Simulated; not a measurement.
# Simulated STM of V monolayer on W(100), started ferromagnetic, part 2 of 3

Wanted: filled- and empty-state images of V monolayer on W(100), started ferromagnetic.

Plane-wave DFT, PBE, built-in PAW (the session's first sound run).

So far, work function, upper face (eV): step 2 (relaxation) 3.53.

## Step 3: Images and spectra

This step: plane-wave DFT, PBE, built-in PAW; Tersoff-Hamann images.

In the Tersoff-Hamann model the current follows the density of the states between the Fermi level and the bias, at the tip's place. That density is a faint tail, so the mesh is dense, empty bands are added and converged tightly, and narrow windows give the spectrum.

The input, input.yaml:

```yaml
crystal:
  lattice:
    - [4.4689148571, 0.0, 0.0]
    - [0.0, 4.4689148571, 0.0]
    - [0.0, 0.0, 24.8473333333]
  atoms:
    - { symbol: W, position: [0.0, 0.5, 0.3420890236] }
    - { symbol: W, position: [0.5, 0.0, 0.3420890236] }
    - { symbol: W, position: [0.0, 0.0, 0.4056773363] }
    - { symbol: W, position: [0.5, 0.5, 0.4056773363] }
    - { symbol: W, position: [0.0, 0.5, 0.4699371355] }
    - { symbol: W, position: [0.5, 0.0, 0.4699371355] }
    - { symbol: W, position: [0.0, 0.0, 0.5342344074] }
    - { symbol: W, position: [0.5, 0.5, 0.5342344074] }
    - { symbol: W, position: [0.0, 0.5, 0.5992119059] }
    - { symbol: W, position: [0.5, 0.0, 0.5992119059] }
    - { symbol: V, position: [0.0, 0.0, 0.6547651282], spin: 3.0 }
    - { symbol: V, position: [0.5, 0.5, 0.6547651282], spin: 3.0 }
magnetization:
  spin_polarized: true
kpoints:
  mp_grid: { grid: [14, 14, 1] }
hamiltonian:
  xc: pbe
scf:
  occupations: { method: fermi_dirac, width: 0.05 }
  convergence: { dr2_threshold: 1.0e-09 }
  n_extra_bands: 25
efield:
  axis: 3
  dipole_correction: true
  ramp_position: 0.97
  ramp_width: 0.06
output:
  band_densities:
    - { e_range: [-0.1, 0] }
    - { e_range: [-0.5, 0] }
    - { e_range: [-1.0, 0] }
    - { e_range: [0, 0.1] }
    - { e_range: [0, 0.5] }
    - { e_range: [0, 1.0] }
    - { e_range: [-2.0, -1.8] }
    - { e_range: [-1.8, -1.6] }
    - { e_range: [-1.6, -1.4] }
    - { e_range: [-1.4, -1.2] }
    - { e_range: [-1.2, -1.0] }
    - { e_range: [-1.0, -0.8] }
    - { e_range: [-0.8, -0.6] }
    - { e_range: [-0.6, -0.4] }
    - { e_range: [-0.4, -0.2] }
    - { e_range: [-0.2, 0.0] }
    - { e_range: [0.0, 0.2] }
    - { e_range: [0.2, 0.4] }
    - { e_range: [0.4, 0.6] }
    - { e_range: [0.6, 0.8] }
    - { e_range: [0.8, 1.0] }
    - { e_range: [1.0, 1.2] }
    - { e_range: [1.2, 1.4] }
    - { e_range: [1.4, 1.6] }
    - { e_range: [1.6, 1.8] }
    - { e_range: [1.8, 2.0] }
  band_residual_tolerance: 0.0001
  dos: { projected: true, e_range: [-5, 4] }
  write_potential: true
  write_density: true
  volumetric_format: npy
```

Run with:

```console
> dft run input.yaml --threads 4 --pin off --max-ram 6144MiB --backend cpu --events-out ev --progress --plain --runs-dir out
```

Numbers of over 12 decimals in the logs are rounded to 6 here.

Output:

```text
[...]
Crystal: 12 atoms, lattice volume = 496.231 Å³
Basis set: ecut = 420 eV, 9795 PW (Γ)
Bands: 108, of which v1, the nominal top of the filled ones, is band 83 counted from 1 (82 counted from 0)
Symmetry: 16 space group operations
k-points: 36 of 196
[...]
Starting moments: Σ|m| = 6 μB on 2 of 12 sites
[...]
SCF iter   1: F=—  HF=-109673.538545 eV  |F-HF|=—  |Δ(HF+E_count)|=         —  Δρ=4.87e-2 (↑4.87e-2 ↓3.50e-2)  dr2=1.11e2  dr2_m=5.26e0  M=1.871 μB ∫|m|=2.595 μB  β_m=0.44  ethr=3.10e-3  p=0.000 e·Å  D=4.63e-8 V/Å  ΔV_dip=-0.00 eV  dr2_dipole=1.73e1  V_vac-E_F(+/−)=7.13/7.13 eV  ⟨swp⟩=9.8  Hψ=38539  notcnv=0  defer=33
[...]
SCF iter  19: F=-109664.395894 eV  HF=-109664.395894 eV  |F-HF|=1.75e-10  |Δ(HF+E_count)|=  4.07e-10  Δρ=3.30e-8 (↑3.10e-8 ↓3.30e-8)  dr2=6.55e-11  dr2_m=6.03e-13  M=2.655 μB ∫|m|=3.832 μB  ethr=1.00e-12  p=0.081 e·Å  D=2.94e-2 V/Å  ΔV_dip=-0.73 eV  dr2_dipole=1.49e-11  V_vac-E_F(+/−)=3.51/4.25 eV  ⟨swp⟩=15.6  Hψ=34792  notcnv=0
SCF 1 converged in 19 iterations: F = -109664.395894 eV  dr2 = 6.55e-11
[...]
NSCF: frozen V_eff on 17 k-points
efield: sawtooth ramp at fractional position 0.9700 (kept from the solve that this one continues, or follows in the run), width 0.0600; the density the first Hamiltonian is built on has a dipole p = 0.081 e·Å; the dipole correction subtracts the counter field D = 2.94e-2 V/Å, which shifts the + side's vacuum level by -0.73 eV against the − side's; the planar-averaged density in the ramp window peaks in size at 1.4e-6 e/Å³
SCF converged after 19 iterations
Magnetization: 2.6549 μB (84.3275 up, 81.6725 down)
Absolute magnetization: 3.8347 μB (∫|ρ↑−ρ↓|, with the PAW one-centre terms)
[...]
Per-site moments (μB) at R_I (Å): [(-0.020548, 1.128864), (-0.020548, 1.128864), (-0.00197687, 1.128864), (-0.00197687, 1.128864), (0.029698, 1.132852), (0.029698, 1.132852), (0.029366, 1.133075), (0.029366, 1.133075), (-0.147405, 1.083405), (-0.147405, 1.083405), (1.263061, 1.083405), (1.263061, 1.083405)]
Free energy (F): -109664.395894 eV
[...]
Internal energy: -109664.301656 eV  (E = F + TS)
E sigma→0 (E₀):  -109664.348775 eV
Entropy (-TS):   -0.094238 eV (-7.853 meV/atom)
Fermi energy:    5.751107 eV
Dipole field:    D = 0.029387 V/Å  (p = 0.080591 e·Å, saw-weighted, corrected)
Work function:   Φ+ = 3.5150 eV   Φ− = 4.2452 eV
[...]
--- Band table (eV; the first three rows and the last of 72) ---
  k-point 0 ↑: bands = [... 79 lower, 5.4411, 5.4411, 5.4681, 5.5280, 5.5516, 6.1916, 6.1916, 6.3428, ... 21 higher]
  k-point 1 ↑: bands = [... 79 lower, 5.3225, 5.4286, 5.4429, 5.5413, 5.7710, 6.0679, 6.2244, 6.4197, ... 21 higher]
  k-point 2 ↑: bands = [... 79 lower, 5.3106, 5.4041, 5.4538, 5.6134, 5.9560, 6.0858, 6.3448, 6.4643, ... 21 higher]
  k-point 35 ↓: bands = [... 79 lower, 5.4987, 5.8784, 5.8784, 5.9181, 5.9181, 6.3792, 6.3792, 6.4453, ... 21 higher]
--- Band densities, each state counted as filled ---
  window                                       electrons  max residual (eV)  cut levels
  e_range: [-0.1, 0]                 0.469388 + 0.561224             3.3e-6           0
  e_range: [-0.5, 0]                 4.688776 + 3.158163             3.3e-6           0
  e_range: [-1, 0]                   6.826531 + 5.301020             3.3e-6           0
  e_range: [0, 0.1]                  0.632653 + 0.443878             4.5e-6           0
  e_range: [0, 0.5]                  2.693878 + 2.408163             2.3e-5           0
  e_range: [0, 1]                    5.311224 + 5.515306             4.3e-5           0
  e_range: [-2, -1.8]                1.739796 + 1.571429             2.3e-6           0
  e_range: [-1.8, -1.6]              1.530612 + 1.489796             2.6e-6           0
  e_range: [-1.6, -1.4]              1.938776 + 1.908163             2.8e-6           0
  e_range: [-1.4, -1.2]              1.275510 + 1.413265             2.6e-6           0
  e_range: [-1.2, -1]                1.015306 + 1.132653             2.0e-6           0
  e_range: [-1, -0.8]                0.653061 + 0.903061             2.8e-6           0
  e_range: [-0.8, -0.6]              0.790816 + 0.811224             2.5e-6           0
  e_range: [-0.6, -0.4]              1.887755 + 1.051020             2.5e-6           0
  e_range: [-0.4, -0.2]              2.147959 + 1.301020             2.8e-6           0
  e_range: [-0.2, 0]                 1.346939 + 1.234694             3.3e-6           0
  e_range: [0, 0.2]                  1.142857 + 0.954082             7.4e-6           0
  e_range: [0.2, 0.4]                1.163265 + 1.040816             1.4e-5           0
  e_range: [0.4, 0.6]                0.770408 + 1.086735             3.7e-5           0
  e_range: [0.6, 0.8]                1.061224 + 1.346939             3.5e-5           0
  e_range: [0.8, 1]                  1.173469 + 1.086735             4.3e-5           0
  e_range: [1, 1.2]                  1.214286 + 1.428571             3.4e-5           0
  e_range: [1.2, 1.4]                1.683673 + 1.229592             3.5e-5           0
  e_range: [1.4, 1.6]                1.698980 + 1.612245             4.0e-5           0
  e_range: [1.6, 1.8]                1.602041 + 1.969388             3.5e-5           0
  e_range: [1.8, 2]                  1.887755 + 2.102041             2.7e-5           0
```

It took 6.5 min on 4 threads of Arm Neoverse V1, shared host; peak memory 4.1 GiB; 25 min of CPU time.

This step gave:

```
energy at zero smearing        : -109664.3488 eV
total moment                   : 2.655 μB
work function, upper face      : 3.515 eV
work function, lower face      : 4.245 eV
dipole along the normal        : 0.08059 e·Å
decay constant at -0.1 V       : 0.9444 Å⁻¹
decay constant at -0.5 V       : 0.9639 Å⁻¹
decay constant at -1 V         : 0.9997 Å⁻¹
decay constant at +0.1 V       : 0.9115 Å⁻¹
decay constant at +0.5 V       : 0.8700 Å⁻¹
decay constant at +1 V         : 0.8903 Å⁻¹
step between the vacuum levels : -0.7302 eV
```

Tip height over the top atom over a1 and a2. Constant current at the density 7.485e-05 e/Å^3, sample bias +0.1 V.

Ten even steps from '_' (2.957 Å) to '@' (3.017 Å), each cell a mean:
```
____..::--++**####%%%%%%%%%%######%%%%%%%%%%####**++--::..__
....::--==++**##%%%%%%%%%%%%%%##%%%%%%%%%%%%%%##**++==--::..
----====++**##%%%%@@@@%%%%%%%%%%%%%%%%%%@@@@%%%%##**++====--
++++++**##%%%%@@@@@@@@@@%%%%%%%%%%%%%%@@@@@@@@@@%%%%##**++++
****####%%@@@@@@@@@@@@@@%%%%######%%%%@@@@@@@@@@@@@@%%####**
####%%%%@@@@@@@@@@@@@@%%%%####**####%%%%@@@@@@@@@@@@@@%%%%##
%%%%%%%%@@@@@@@@@@@@%%##****++++++****##%%@@@@@@@@@@@@%%%%%%
%%%%%%%%@@@@@@@@%%%%##**++====--====++**##%%%%@@@@@@@@%%%%%%
%%%%%%%%%%%%%%%%####**==--::::..::::--==**####%%%%%%%%%%%%%%
####%%%%%%%%%%####**++--::..______..::--++**####%%%%%%%%%%##
######%%%%%%%%##**++==--::..______..::--==++**##%%%%%%%%####
####%%%%%%%%%%####**++--::..______..::--++**####%%%%%%%%%%##
##%%%%%%%%%%%%%%##**++==--::......::--==++**##%%%%%%%%%%%%%%
%%%%%%%%%%@@@@%%%%##**++====------====++**##%%%%@@@@%%%%%%%%
%%%%%%%%@@@@@@@@@@%%%%##**++++++++++**##%%%%@@@@@@@@@@%%%%%%
####%%%%@@@@@@@@@@@@@@%%####******####%%@@@@@@@@@@@@@@%%%%##
**####%%%%@@@@@@@@@@@@@@%%%%######%%%%@@@@@@@@@@@@@@%%%%####
++++****##%%@@@@@@@@@@@@%%%%%%%%%%%%%%@@@@@@@@@@@@%%##****++
--====++**##%%%%@@@@@@@@%%%%%%%%%%%%%%@@@@@@@@%%%%##**++====
..::::--==**####%%%%%%%%%%%%%%%%%%%%%%%%%%%%%%####**==--::::
____..::--++**####%%%%%%%%%%######%%%%%%%%%%####**++--::..__
____..::--==++**##%%%%%%%%##########%%%%%%%%##**++==--::..__
```
Columns: a1 from 0 to 0.967; rows upwards: a2 from 0 to 0.967.

Tip height over the top atom over a1 and a2. Constant current at the density 1.579e-04 e/Å^3, sample bias +1 V.

Ten even steps from '0' (4.476 Å) to '9' (4.521 Å), each cell a mean:
```
999987654321100000112345678999
999887654322110001122345678899
888877654432211111223445677888
777766655443332223334455666777
666665555444444444444455556666
444445555555555555555555554444
333334455566677777666555443333
222233445667788888776654433222
001123345678899999887654332110
000112345678999999987654321100
000012345678999999987654321000
000112345678999999987654321100
001122345678899999887654322110
111223445677888888877654432211
223334455666777777766655443332
444444455556666666665555444444
555555555554444444445555555555
777666555443333333334455566677
888776654433222222233445667788
999887654332110001123345678899
999987654321100000112345678999
999987654321000000012345678999
```
Columns: a1 from 0 to 0.967; rows upwards: a2 from 0 to 0.967.

Tip height over the top atom over a1 and a2. Constant current at the density 1.558e-04 e/Å^3, sample bias +1 V, tip polarisation 0.4 along the up spin.

Ten even steps from '_' (4.466 Å) to '@' (4.529 Å), each cell a mean:
```
@@@@@@@@%%##**++==--::....__________....::--==++**##%%@@@@@@
@@@@@@%%%%##**++====--::....______....::--====++**##%%%%@@@@
%%%%%%%%####**++++==--::::..........::::--==++++**####%%%%%%
########******++++====------------------====++++******######
**********++++++++++======================++++++++++********
========++++++++++++++++++++++**++++++++++++++++++++++======
--------======++++++******##########******++++++======------
::::::::----==++++****####%%%%%%%%%%####****++++==----::::::
__......::--====++**##%%%%@@@@@@@@@@%%%%##**++====--::......
______....::--==++**##%%@@@@@@@@@@@@@@%%##**++==--::....____
________..::--==++**##%%@@@@@@@@@@@@@@%%##**++==--::..______
______....::--==++**##%%@@@@@@@@@@@@@@%%##**++==--::....____
____....::--====++**##%%%%@@@@@@@@@@%%%%##**++====--::....__
....::::::--==++++**####%%%%%%%%%%%%%%####**++++==--::::::..
----------====++++******##############******++++====--------
============++++++++++******************++++++++++==========
**++++++++++++++++++++++==============++++++++++++++++++++++
######******++++++======--------------======++++++******####
%%%%%%####****++++==----::::::::::::::----==++++****####%%%%
@@@@@@%%%%##**++====--::......__......::--====++**##%%%%@@@@
@@@@@@@@%%##**++==--::....__________....::--==++**##%%@@@@@@
@@@@@@@@%%##**++==--::..______________..::--==++**##%%@@@@@@
```
Columns: a1 from 0 to 0.967; rows upwards: a2 from 0 to 0.967.

Tip height over the top atom over a1 and a2. Constant current at the density 3.848e-05 e/Å^3, sample bias -0.5 V, tip polarisation 0.4 along the up spin.

Values in Å, 12 rows by 16 columns, each cell a mean:
```
4.490 4.492 4.495 4.499 4.501 4.503 4.504 4.505 4.505 4.504 4.504 4.502 4.500 4.497 4.494 4.491
4.494 4.496 4.498 4.500 4.502 4.503 4.503 4.504 4.504 4.503 4.503 4.503 4.501 4.499 4.497 4.495
4.499 4.500 4.501 4.502 4.502 4.502 4.502 4.501 4.501 4.501 4.502 4.502 4.502 4.501 4.500 4.500
4.502 4.502 4.503 4.502 4.502 4.500 4.499 4.498 4.498 4.499 4.500 4.501 4.502 4.503 4.502 4.502
4.504 4.504 4.503 4.502 4.500 4.498 4.495 4.493 4.492 4.494 4.497 4.499 4.501 4.503 4.503 4.504
4.505 4.504 4.504 4.502 4.500 4.497 4.493 4.490 4.489 4.491 4.495 4.498 4.501 4.503 4.504 4.505
4.505 4.504 4.504 4.502 4.500 4.497 4.494 4.491 4.490 4.492 4.495 4.499 4.501 4.503 4.504 4.505
4.504 4.503 4.503 4.503 4.501 4.499 4.497 4.495 4.494 4.496 4.498 4.500 4.502 4.503 4.503 4.504
4.501 4.501 4.502 4.502 4.502 4.501 4.500 4.500 4.499 4.500 4.501 4.502 4.502 4.502 4.502 4.501
4.498 4.499 4.500 4.501 4.502 4.503 4.502 4.502 4.502 4.502 4.503 4.502 4.502 4.500 4.499 4.498
4.492 4.494 4.497 4.499 4.501 4.503 4.503 4.504 4.504 4.504 4.503 4.502 4.500 4.498 4.495 4.493
4.489 4.491 4.495 4.498 4.501 4.503 4.504 4.505 4.505 4.504 4.504 4.502 4.500 4.497 4.493 4.490
```
Columns: a1 from 0 to 0.967; rows upwards: a2 from 0 to 0.967.

Density over a1 and a2. Constant height 4.5 Å over the top atom, sample bias +0.5 V, tip polarisation 0.4 along the up spin.

Ten even steps from '0' (7.76 × 1e-5 e/Å³) to '9' (8.02 × 1e-5 e/Å³), each cell a mean:
```
999998765432100000123456789999
999998765432110001123456789999
999988765443221112234456788999
888877766544333333344566777888
776666666655554445555666666667
555556666666666666666666665555
333445566777778887777766554433
222334556778889998887765543322
011123456788999999988765432111
000123456789999999998765432100
000112456789999999998765421100
000123456789999999998765432100
001123456789999999998765432110
112234456788999999988765443221
333344566777888888877766544333
445555666666667776666666655554
666666666665555555556666666666
887777766554433333445566777778
998887765543322222334556778889
999988765432111011123456788999
999998765432100000123456789999
999998765421100000112456789999
```
Columns: a1 from 0 to 0.967; rows upwards: a2 from 0 to 0.967.

Table of local density of states 4 A over the top atom by energy, zero at the Fermi level; values in e/(Å³ eV):

```csv
energy (eV),mean over the cell,over the first top atom,over the second top atom,over V (atom 11),over W (atom 9)
-1.90,4.5e-6,3.5e-6,3.5e-6,3.5e-6,5.5e-6
-1.70,6.6e-6,5.7e-6,5.7e-6,5.7e-6,7.5e-6
-1.50,1.6e-5,1.5e-5,1.5e-5,1.5e-5,1.8e-5
-1.30,3.1e-5,2.9e-5,2.9e-5,2.9e-5,3.3e-5
-1.10,3.6e-5,3.3e-5,3.3e-5,3.3e-5,3.9e-5
-0.90,4.1e-5,3.6e-5,3.6e-5,3.6e-5,4.6e-5
-0.70,4.5e-5,3.8e-5,3.8e-5,3.8e-5,5.2e-5
-0.50,1.5e-4,1.5e-4,1.5e-4,1.5e-4,1.5e-4
-0.30,1.7e-4,1.6e-4,1.6e-4,1.6e-4,1.7e-4
-0.10,9.0e-5,8.2e-5,8.2e-5,8.2e-5,9.5e-5
-0.05,1.0e-4,9.2e-5,9.2e-5,9.2e-5,1.1e-4
0.05,1.2e-4,1.2e-4,1.2e-4,1.2e-4,1.3e-4
0.10,9.7e-5,9.0e-5,9.0e-5,9.0e-5,1.0e-4
0.30,3.9e-4,4.0e-4,4.0e-4,4.0e-4,3.8e-4
0.50,6.3e-4,6.6e-4,6.6e-4,6.6e-4,6.1e-4
0.70,4.4e-4,4.8e-4,4.8e-4,4.8e-4,4.0e-4
0.90,3.9e-4,4.5e-4,4.5e-4,4.5e-4,3.2e-4
1.10,3.5e-4,4.0e-4,4.0e-4,4.0e-4,3.1e-4
1.30,3.3e-4,3.7e-4,3.7e-4,3.7e-4,2.8e-4
1.50,2.8e-4,3.2e-4,3.2e-4,3.2e-4,2.4e-4
1.70,4.5e-4,5.2e-4,5.2e-4,5.2e-4,3.9e-4
1.90,5.1e-4,6.4e-4,6.4e-4,6.4e-4,4.0e-4
```

[end of part 2 of 3]

[Logs are printed without paths, hosts, clocks, repeated set-up lines and the standing remarks that a program may print on its own settings, such as how far it seeks lower states.]

[Hosts, paths, dates, database ids (printed as entryN), source tags and the programs' standing remarks are cut or masked in the printed files.]
